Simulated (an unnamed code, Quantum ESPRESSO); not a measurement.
# Work function of Ir(100), 5 layers, one monolayer of Au on hollow sites, part 3 of 9

Aim: the work function of each face of Ir(100), 5 layers, one monolayer of Au on hollow sites, and how it moves with functional, pseudopotentials and boundary condition.

Quantum ESPRESSO 7.5; plane-wave DFT, PBE, GBRV ultrasoft pseudopotentials; geometry and cross-check by the unnamed code with PAW datasets.

So far. Step 3 (Self-consistent run): The run needed 62 iterations to bring the estimated error under 1e-07 Ry; the largest force on any atom, held or free, is 1.03 eV/Å. Step 4 (Electrostatic potential): The vacuum is flat to 0.1 meV/Å, so its level is well defined. Inside the slab the curve depends on the local part of the pseudopotentials; only the vacuum level has a meaning of its own.

## Step 5: Planar and running averages

average.x takes the planar mean and smooths it over a window of one repeat.

avg.in

```
1
pot.dat
1.0
556
3
3.6282741593
```

Command:

```sh
$ OMP_NUM_THREADS=1 average.x < avg.in > avg.out
```

Log:

```text
[banner, memory and clock lines left out]
Program AVERAGE v.7.5 starts

          URL

     Reading header from file  pot.dat
     Reading data from file  pot.dat
     Output written to file avg.dat

[...]
```

Read from the output:

- average.x's running mean inside the slab, on the run's own zero: -6.874 eV
- mean potential by an exact Fourier window inside the slab, on the run's own zero: -6.871 eV

The potential energy (planar mean) oscillates, so the rows of the table below give means over windows of 1.92 Å about each position, cut where the curve ends. Its maxima inside the range that stand out by 2 % of the span (Å: eV): 9.3: -3.87, 11.2: -4.39, 13.1: -3.52, 15.1: -4.86, 17.1: -0.887, 18.1: -1.55. Its minima: 8.3: -22.3, 10.2: -23.0, 12.1: -23.0, 14.2: -23.1, 16.0: -22.6, 17.7: -2.52, 18.6: -2.26.

Electrostatic potential energy of an electron, with the sawtooth; zero at the Fermi level; window 1.9200 Å. The potential energy by z; means over each step:

| z (Å) | planar mean (eV) | running mean (eV) |
| --- | --- | --- |
| 0.96 | 5.55 | 5.53 |
| 2.88 | 5.56 | 5.56 |
| 4.80 | 5.54 | 5.52 |
| 6.72 | 2.99 | 1.04 |
| 8.64 | -13.5 | -12.9 |
| 10.56 | -14.2 | -14.1 |
| 12.48 | -13.8 | -13.8 |
| 14.40 | -14.4 | -14.3 |
| 16.32 | -12.7 | -11.3 |
| 18.24 | -1.61 | -1.23 |
| 20.16 | 4.54 | 4.03 |
| 22.08 | 5.22 | 5.22 |
| 24.00 | 5.23 | 5.23 |
| 25.92 | 5.28 | 5.30 |

Where the running mean is not flat inside, average.x's window, rounded to the grid, doesn't match the spacings there.

## Step 6: Density by pp.x

The density shows how far the electrons spill into the vacuum.

rho.in

```
&inputpp
  prefix = 'scf'
  outdir = './out'
  filplot = 'rho.dat'
  plot_num = 0
/
```

Command:

```sh
$ OMP_NUM_THREADS=1 mpirun -n 4 pp.x -in rho.in > rho.out
```

Log:

```text
[banner, memory and clock lines left out]
Program POST-PROC v.7.5 starts

          URL

     ./out/scf.save/

     IMPORTANT: XC functional enforced from input :
     Exchange-correlation= PBE
                           (   1   4   3   4   0   0   0)
     Any further DFT definition will be discarded
     Please, verify this is what you really want

     Check: negative core charge=   -0.000003

     negative rho (up, down):  1.552E+00 0.000E+00

     Adding external electric field

     Computed dipole along edir(3) :
        Dipole                0.0254 Ry au,          0.0646 Debye
        Dipole field          0.0002 Ry au,

        Potential amp.       -0.0233 Ry
        Total length         48.4012 bohr

     Calling punch_plot, plot_num =   0
     Writing data to file  rho.dat
     Message from routine chdens:
     namelist plot not found or invalid, exiting
```

Read from the output:

```
electrons by integration : 86.00 e
```

The valence density, planar mean oscillates, so the rows of the table below give means over windows of 0.5 Å about each position, cut where the curve ends. Its maxima inside the range that stand out by 2 % of the span (Å: e/Å³): 8.00: 1.48, 8.56: 1.52, 10.01: 1.52, 10.45: 1.52, 11.89: 1.53, 12.34: 1.51, 13.90: 1.52, 14.34: 1.52, 15.79: 1.52, 16.23: 1.51, 18.12: 1.09. Its minima: 8.34: 1.36, 9.23: 0.502, 10.23: 1.37, 11.23: 0.502, 12.12: 1.37, 13.12: 0.455, 14.12: 1.37, 15.01: 0.544, 16.01: 1.37, 17.12: 0.315.

Mean over planes. Table of valence density, planar mean by z; means over each step:

| z (Å) | valence density, planar mean (e/Å³) |
| --- | --- |
| 4.5 | 1.1e-4 |
| 5.0 | 4.1e-4 |
| 5.5 | 0.00158 |
| 6.0 | 0.00617 |
| 6.5 | 0.0243 |
| 7.0 | 0.0971 |
| 7.5 | 0.449 |
| 8.0 | 1.32 |
| 8.5 | 1.41 |
| 9.0 | 0.752 |
| 9.5 | 0.714 |
| 10.0 | 1.41 |
| 10.5 | 1.37 |
| 11.0 | 0.648 |
| 11.5 | 0.838 |
| 12.0 | 1.43 |
| 12.5 | 1.29 |
| 13.0 | 0.553 |
| 13.5 | 0.848 |
| 14.0 | 1.43 |
| 14.5 | 1.28 |
| 15.0 | 0.617 |
| 15.5 | 1.12 |
| 16.0 | 1.44 |
| 16.5 | 1.01 |
| 17.0 | 0.363 |
| 17.5 | 0.553 |
| 18.0 | 1.00 |
| 18.5 | 0.882 |
| 19.0 | 0.351 |
| 19.5 | 0.0810 |
| 20.0 | 0.0187 |
| 20.5 | 0.00440 |
| 21.0 | 0.00110 |
| 21.5 | 2.8e-4 |
| 22.0 | 7.2e-5 |

Valence density in the ca plane at fractional y = 0.500, with atoms of Ir and Au within 0.2 Å of it. It is the smooth field of the valence electrons, not physical close to the nuclei.

Ten even steps from '0' (-4.4 e/Å³) to '9' (6.1 e/Å³), each cell a mean:
```
44444444444444444444444444444444444444444444
44566544444445654444444455544444444444444444
45899644444458985444444567654444444444444444
46906844444478097444444578764444444444444444
45968744444469696444444567754444444444444444
44687544444456865444444456554444444444444444
44455444444444544444444444444444444444444444
44444444444444444444444444444444444444444444
```
Columns run along c (16.0 Å, from fractional 0.34 to 0.94 of the cell), rows up along a (2.7 Å). Atoms in or near the plane, at fractional coordinates: Ir at (0.38, 0.50), Ir at (0.53, 0.50), Au at (0.68, 0.50).

The density integrates to 86.000 electrons, as the 86 of the input ask.

## Step 7: Projections on atomic orbitals

Projections on atomic orbitals tell which layers and orbitals hold the states near the zero of energy.

pdos.in

```
&projwfc
  prefix = 'scf'
  outdir = './out'
  filpdos = 'pdos'
  Emin = -0.738
  Emax = 11.262
  DeltaE = 0.1
  ngauss = 0
  degauss = 0.01
/
```

Command:

```sh
$ OMP_NUM_THREADS=1 mpirun -n 4 projwfc.x -in pdos.in > pdos.out
```

Log:

```text
[banner, memory and clock lines left out]
Program PROJWFC v.7.5 starts

          URL

     ./out/scf.save/

     IMPORTANT: XC functional enforced from input :
     Exchange-correlation= PBE
                           (   1   4   3   4   0   0   0)
     Any further DFT definition will be discarded
     Please, verify this is what you really want

     Check: negative core charge=   -0.000003

     negative rho (up, down):  1.552E+00 0.000E+00

     Adding external electric field

     Computed dipole along edir(3) :
        Dipole                0.0254 Ry au,          0.0646 Debye
        Dipole field          0.0002 Ry au,

        Potential amp.       -0.0233 Ry
        Total length         48.4012 bohr

     Gaussian broadening (read from input): ngauss,degauss=   0    0.010000

     Calling projwave ....
     one sub-group per band group will be used

     linear algebra parallelized on   4 procs

  Problem Sizes
  natomwfc =           69
  nx       =           35
  nbnd     =           52
  nkstot   =           52
  npwx     =         1446
  nkb      =          130

     Atomic states used for projection
     (read from pseudopotential files):

     state #   1: atom   1 (Ir ), wfc  1 (l=1 m= 1)
     state #   2: atom   1 (Ir ), wfc  1 (l=1 m= 2)
     state #   3: atom   1 (Ir ), wfc  1 (l=1 m= 3)
     state #   4: atom   1 (Ir ), wfc  2 (l=2 m= 1)
     state #   5: atom   1 (Ir ), wfc  2 (l=2 m= 2)
     state #   6: atom   1 (Ir ), wfc  2 (l=2 m= 3)
     state #   7: atom   1 (Ir ), wfc  2 (l=2 m= 4)
     state #   8: atom   1 (Ir ), wfc  2 (l=2 m= 5)
     state #   9: atom   1 (Ir ), wfc  3 (l=0 m= 1)
     state #  10: atom   1 (Ir ), wfc  4 (l=1 m= 1)
     state #  11: atom   1 (Ir ), wfc  4 (l=1 m= 2)
     state #  12: atom   1 (Ir ), wfc  4 (l=1 m= 3)
     state #  13: atom   2 (Ir ), wfc  1 (l=1 m= 1)
     state #  14: atom   2 (Ir ), wfc  1 (l=1 m= 2)
     state #  15: atom   2 (Ir ), wfc  1 (l=1 m= 3)
     state #  16: atom   2 (Ir ), wfc  2 (l=2 m= 1)
     state #  17: atom   2 (Ir ), wfc  2 (l=2 m= 2)
     state #  18: atom   2 (Ir ), wfc  2 (l=2 m= 3)
     state #  19: atom   2 (Ir ), wfc  2 (l=2 m= 4)
     state #  20: atom   2 (Ir ), wfc  2 (l=2 m= 5)
     state #  21: atom   2 (Ir ), wfc  3 (l=0 m= 1)
     state #  22: atom   2 (Ir ), wfc  4 (l=1 m= 1)
     state #  23: atom   2 (Ir ), wfc  4 (l=1 m= 2)
     state #  24: atom   2 (Ir ), wfc  4 (l=1 m= 3)
     state #  25: atom   3 (Ir ), wfc  1 (l=1 m= 1)
     state #  26: atom   3 (Ir ), wfc  1 (l=1 m= 2)
     state #  27: atom   3 (Ir ), wfc  1 (l=1 m= 3)
     state #  28: atom   3 (Ir ), wfc  2 (l=2 m= 1)
     state #  29: atom   3 (Ir ), wfc  2 (l=2 m= 2)
     state #  30: atom   3 (Ir ), wfc  2 (l=2 m= 3)
     state #  31: atom   3 (Ir ), wfc  2 (l=2 m= 4)
     state #  32: atom   3 (Ir ), wfc  2 (l=2 m= 5)
     state #  33: atom   3 (Ir ), wfc  3 (l=0 m= 1)
     state #  34: atom   3 (Ir ), wfc  4 (l=1 m= 1)
     state #  35: atom   3 (Ir ), wfc  4 (l=1 m= 2)
     state #  36: atom   3 (Ir ), wfc  4 (l=1 m= 3)
     state #  37: atom   4 (Ir ), wfc  1 (l=1 m= 1)
     state #  38: atom   4 (Ir ), wfc  1 (l=1 m= 2)
     state #  39: atom   4 (Ir ), wfc  1 (l=1 m= 3)
     state #  40: atom   4 (Ir ), wfc  2 (l=2 m= 1)
     state #  41: atom   4 (Ir ), wfc  2 (l=2 m= 2)
     state #  42: atom   4 (Ir ), wfc  2 (l=2 m= 3)
     state #  43: atom   4 (Ir ), wfc  2 (l=2 m= 4)
     state #  44: atom   4 (Ir ), wfc  2 (l=2 m= 5)
     state #  45: atom   4 (Ir ), wfc  3 (l=0 m= 1)
     state #  46: atom   4 (Ir ), wfc  4 (l=1 m= 1)
     state #  47: atom   4 (Ir ), wfc  4 (l=1 m= 2)
     state #  48: atom   4 (Ir ), wfc  4 (l=1 m= 3)
     state #  49: atom   5 (Ir ), wfc  1 (l=1 m= 1)
     state #  50: atom   5 (Ir ), wfc  1 (l=1 m= 2)
     state #  51: atom   5 (Ir ), wfc  1 (l=1 m= 3)
     state #  52: atom   5 (Ir ), wfc  2 (l=2 m= 1)
     state #  53: atom   5 (Ir ), wfc  2 (l=2 m= 2)
     state #  54: atom   5 (Ir ), wfc  2 (l=2 m= 3)
     state #  55: atom   5 (Ir ), wfc  2 (l=2 m= 4)
     state #  56: atom   5 (Ir ), wfc  2 (l=2 m= 5)
     state #  57: atom   5 (Ir ), wfc  3 (l=0 m= 1)
     state #  58: atom   5 (Ir ), wfc  4 (l=1 m= 1)
     state #  59: atom   5 (Ir ), wfc  4 (l=1 m= 2)
     state #  60: atom   5 (Ir ), wfc  4 (l=1 m= 3)
     state #  61: atom   6 (Au ), wfc  1 (l=2 m= 1)
     state #  62: atom   6 (Au ), wfc  1 (l=2 m= 2)
     state #  63: atom   6 (Au ), wfc  1 (l=2 m= 3)
     state #  64: atom   6 (Au ), wfc  1 (l=2 m= 4)
     state #  65: atom   6 (Au ), wfc  1 (l=2 m= 5)
     state #  66: atom   6 (Au ), wfc  2 (l=0 m= 1)
     state #  67: atom   6 (Au ), wfc  3 (l=1 m= 1)
     state #  68: atom   6 (Au ), wfc  3 (l=1 m= 2)
     state #  69: atom   6 (Au ), wfc  3 (l=1 m= 3)

[... projections of each state ...]
Lowdin Charges:

     Atom #   1: total charge =  14.9770, s =  0.4225,
     Atom #   1: total charge =  14.9770, p =  6.8331, pz=  2.1997, px=  2.3167, py=  2.3167,
     Atom #   1: total charge =  14.9770, d =  7.7214, dz2=  1.6617, dxz=  1.5230, dyz=  1.5230, dx2-y2=  1.4905, dxy=  1.5233,
     Atom #   2: total charge =  14.9927, s =  0.3289,
     Atom #   2: total charge =  14.9927, p =  7.0376, pz=  2.3675, px=  2.3350, py=  2.3350,
     Atom #   2: total charge =  14.9927, d =  7.6262, dz2=  1.6423, dxz=  1.4375, dyz=  1.4375, dx2-y2=  1.4913, dxy=  1.6176,
     Atom #   3: total charge =  14.9944, s =  0.3262,
     Atom #   3: total charge =  14.9944, p =  7.0084, pz=  2.3419, px=  2.3332, py=  2.3332,
     Atom #   3: total charge =  14.9944, d =  7.6599, dz2=  1.6191, dxz=  1.4695, dyz=  1.4695, dx2-y2=  1.4469, dxy=  1.6547,
     Atom #   4: total charge =  14.9614, s =  0.3228,
     Atom #   4: total charge =  14.9614, p =  7.0172, pz=  2.3442, px=  2.3365, py=  2.3365,
     Atom #   4: total charge =  14.9614, d =  7.6214, dz2=  1.6490, dxz=  1.4450, dyz=  1.4450, dx2-y2=  1.4895, dxy=  1.5929,
     Atom #   5: total charge =  15.1056, s =  0.3349,
     Atom #   5: total charge =  15.1056, p =  7.0243, pz=  2.3617, px=  2.3313, py=  2.3313,
     Atom #   5: total charge =  15.1056, d =  7.7464, dz2=  1.6698, dxz=  1.4857, dyz=  1.4857, dx2-y2=  1.4939, dxy=  1.6114,
     Atom #   6: total charge =  10.8924, s =  0.5095,
     Atom #   6: total charge =  10.8924, p =  0.7820, pz=  0.1565, px=  0.3128, py=  0.3128,
     Atom #   6: total charge =  10.8924, d =  9.6009, dz2=  1.9518, dxz=  1.9134, dyz=  1.9134, dx2-y2=  1.8759, dxy=  1.9464,
     Spilling Parameter:   0.0009
```

Read from the output:

```
spilling of the projection : 9.00e-4
```

Projected DOS an atom over height of the atomic layer and energy from the Fermi level. Columns are the atomic layers from the bottom up.

Ten even steps from '0' (0.09 states/eV) to '9' (2.98 states/eV), each cell a mean:
```
444430
445430
432340
532241
532241
723241
534263
322223
732437
323349
454437
457547
334437
233436
343338
232324
242344
252333
144431
033420
012210
000000
```
Columns: height of the atomic layer (Å) from 8.3 to 18.2 (not evenly spaced); rows upwards: energy from the Fermi level (eV) from -8.00 to 1.20.

The atomic orbitals miss 0.1 % of the occupied states; for empty states the projections can miss much more.

## Step 8: SCF with pw.x, with startingpot = atomic

A first try, with the settings that serve most slabs.

esm.try.in

```
&control
  prefix = 'esm'
  outdir = './out'
  pseudo_dir = './pseudo'
  calculation = 'scf'
  tprnfor = .true.
/
&system
  ibrav = 0
  nat = 6
  ntyp = 2
  ecutwfc = 40
  ecutrho = 200
  occupations = 'smearing'
  smearing = 'mv'
  degauss = 0.02
  assume_isolated = 'esm'
  esm_bc = 'bc1'
/
&electrons
  conv_thr = 1e-07
  mixing_beta = 0.4
  electron_maxstep = 120
  mixing_mode = 'local-TF'
/
ATOMIC_SPECIES
  Ir  192.2170  ir_pbe_v1.2.uspp.F.UPF
  Au  196.9666  au_pbe_v1.uspp.F.UPF
CELL_PARAMETERS angstrom
  2.71529003980000 0.00000000000000 0.00000000000000
  0.00000000000000 2.71529003980000 0.00000000000000
  0.00000000000000 0.00000000000000 26.68000000000000
ATOMIC_POSITIONS crystal
  Ir  0.000000000000 0.000000000000 -0.185124392505
  Ir  0.500000000000 0.500000000000 -0.113160374505
  Ir  0.000000000000 0.000000000000 -0.041196356505
  Ir  0.500000000000 0.500000000000 0.033111199762
  Ir  0.000000000000 -0.000000000000 0.103032198868
  Au  0.500000000000 0.500000000000 0.185124392505
K_POINTS automatic
  10 10 1 0 0 0
```

Command:

```sh
$ OMP_NUM_THREADS=1 mpirun -n 4 pw.x -nk 4 -in esm.try.in > esm.try.out
```

Log:

```text
[banner, memory and clock lines left out]
Program PWSCF v.7.5 starts

          URL

     Message from routine setup:
     using ibrav=0 with symmetry is DISCOURAGED, use correct ibrav instead

     G-vector sticks info

     bravais-lattice index     =            0
     lattice parameter (alat)  =       5.1312  a.u.
     unit-cell volume          =    1327.4399 (a.u.)^3
     number of atoms/cell      =            6
     number of atomic types    =            2
     number of electrons       =        86.00
     number of Kohn-Sham states=           52
     kinetic-energy cutoff     =      40.0000  Ry
     charge density cutoff     =     200.0000  Ry
     scf convergence threshold =      1.0E-07
     mixing beta               =       0.4000
     number of iterations used =            8  local-TF  mixing
     Exchange-correlation= SLA  PW   PBE  PBE
                           (   1   4   3   4   0   0   0)

     Effective Screening Medium Method
     Boundary Conditions: Vacuum-Slab-Vacuum
     total charge in unit cell        =   0.0000
     grid points for fit at edges     =        4

     celldm(1)=   5.131155  celldm(2)=   0.000000  celldm(3)=   0.000000
     celldm(4)=   0.000000  celldm(5)=   0.000000  celldm(6)=   0.000000

     crystal axes: (cart. coord. in units of alat)
               a(1) = (   1.000000   0.000000   0.000000 )
               a(2) = (   0.000000   1.000000   0.000000 )
               a(3) = (   0.000000   0.000000   9.825838 )

     reciprocal axes: (cart. coord. in units 2 pi/alat)
               b(1) = (  1.000000  0.000000  0.000000 )
               b(2) = (  0.000000  1.000000  0.000000 )
               b(3) = (  0.000000  0.000000  0.101772 )

     PseudoPot. # 1 for Ir read from file:
     ./pseudo/ir_pbe_v1.2.uspp.F.UPF
     Pseudo is Ultrasoft + core correction, Zval = 15.0
     Generated by new atomic code, or converted to UPF format
     Using radial grid of  983 points,  7 beta functions with:
                l(1) =   0
                l(2) =   0
                l(3) =   1
                l(4) =   1
                l(5) =   1
                l(6) =   2
                l(7) =   2
     Q(r) pseudized with  8 coefficients,  rinner =    1.400   1.400   1.400
                                                       1.400   1.400

     PseudoPot. # 2 for Au read from file:
     ./pseudo/au_pbe_v1.uspp.F.UPF
     Pseudo is Ultrasoft + core correction, Zval = 11.0
     Generated by new atomic code, or converted to UPF format
     Using radial grid of  985 points,  7 beta functions with:
                l(1) =   0
                l(2) =   0
                l(3) =   1
                l(4) =   1
                l(5) =   2
                l(6) =   2
                l(7) =   3
     Q(r) pseudized with  6 coefficients,  rinner =    1.900   1.900   1.900
[...]
Davidson diagonalization with overlap
     c_bands:  3 eigenvalues not converged
     c_bands:  1 eigenvalues not converged
     c_bands:  4 eigenvalues not converged
     ethr =  1.00E-02,  avg # of iterations = 40.5

     negative rho (up, down):  5.754E+01 0.000E+00

     total energy              =  -14794.50507235 Ry
     estimated scf accuracy    <   20392.83839815 Ry

     iteration # 23     ecut=    40.00 Ry     beta= 0.40
     Davidson diagonalization with overlap
     c_bands:  3 eigenvalues not converged
     c_bands:  1 eigenvalues not converged
     c_bands:  1 eigenvalues not converged
     ethr =  1.00E-02,  avg # of iterations = 20.0

     negative rho (up, down):  7.276E+01 0.000E+00

     total energy              =  -18377.03626066 Ry
     estimated scf accuracy    <   20883.00566481 Ry

     iteration # 24     ecut=    40.00 Ry     beta= 0.40
     Davidson diagonalization with overlap
     c_bands:  3 eigenvalues not converged
     c_bands:  1 eigenvalues not converged
     c_bands:  4 eigenvalues not converged
     c_bands:  3 eigenvalues not converged
     ethr =  1.00E-02,  avg # of iterations = 16.4

     negative rho (up, down):  7.148E+01 0.000E+00

     total energy              =  -19521.09163368 Ry
     estimated scf accuracy    <   21025.26898325 Ry

     iteration # 25     ecut=    40.00 Ry     beta= 0.40
     Davidson diagonalization with overlap
     c_bands:  4 eigenvalues not converged
     c_bands:  4 eigenvalues not converged
     ethr =  1.00E-02,  avg # of iterations = 31.8

     negative rho (up, down):  6.933E+01 0.000E+00

     total energy              =  -22343.85920907 Ry
     estimated scf accuracy    <   22301.28622063 Ry

     iteration # 26     ecut=    40.00 Ry     beta= 0.40
     Davidson diagonalization with overlap
     c_bands:  5 eigenvalues not converged
     c_bands:  1 eigenvalues not converged
     c_bands:  1 eigenvalues not converged
     c_bands:  1 eigenvalues not converged
     ethr =  1.00E-02,  avg # of iterations = 47.2

     negative rho (up, down):  4.293E+01 0.000E+00

     total energy              =   -4954.77424271 Ry
     estimated scf accuracy    <   21548.29551192 Ry

     iteration # 27     ecut=    40.00 Ry     beta= 0.40
     Davidson diagonalization with overlap
     c_bands:  5 eigenvalues not converged
     c_bands:  2 eigenvalues not converged
     c_bands:  2 eigenvalues not converged
     c_bands:  2 eigenvalues not converged
     ethr =  1.00E-02,  avg # of iterations = 64.2

     negative rho (up, down):  1.515E+02 0.000E+00

     total energy              =  -18034.32627379 Ry
     estimated scf accuracy    <   22138.20944338 Ry

     iteration # 28     ecut=    40.00 Ry     beta= 0.40
     Davidson diagonalization with overlap
     c_bands:  2 eigenvalues not converged
     c_bands:  2 eigenvalues not converged
     ethr =  1.00E-02,  avg # of iterations = 61.7

     negative rho (up, down):  1.685E+02 0.000E+00

     total energy              =    3252.59570710 Ry
     estimated scf accuracy    <   19370.50912137 Ry

     iteration # 29     ecut=    40.00 Ry     beta= 0.40
     Davidson diagonalization with overlap
     c_bands:  4 eigenvalues not converged
     c_bands:  4 eigenvalues not converged
     c_bands:  8 eigenvalues not converged
     c_bands:  6 eigenvalues not converged
[MPI's abort notice left out]

"abort". This may have caused other processes in the application to be
terminated by signals sent by prterun (as reported here).
```

This try failed: “exit 1”.

The message is a late symptom: the SCF loop had diverged, with an estimated accuracy of 1.94e+04 Ry in its last cycle.

(Continued in part 4 of 9.)

[Logs are printed without paths, hosts, clocks, repeated set-up lines and the standing remarks that a program may print on its own settings, such as how far it seeks lower states.]

[Hosts, paths, dates, database ids (printed as entryN), source tags and the programs' standing remarks are cut or masked in the printed files.]

[Maps of the electrostatic potential energy from the unnamed code leave out the sawtooth potential of an applied field or a dipole correction, so their vacuum need not be flat; planar profiles and work functions include it.]
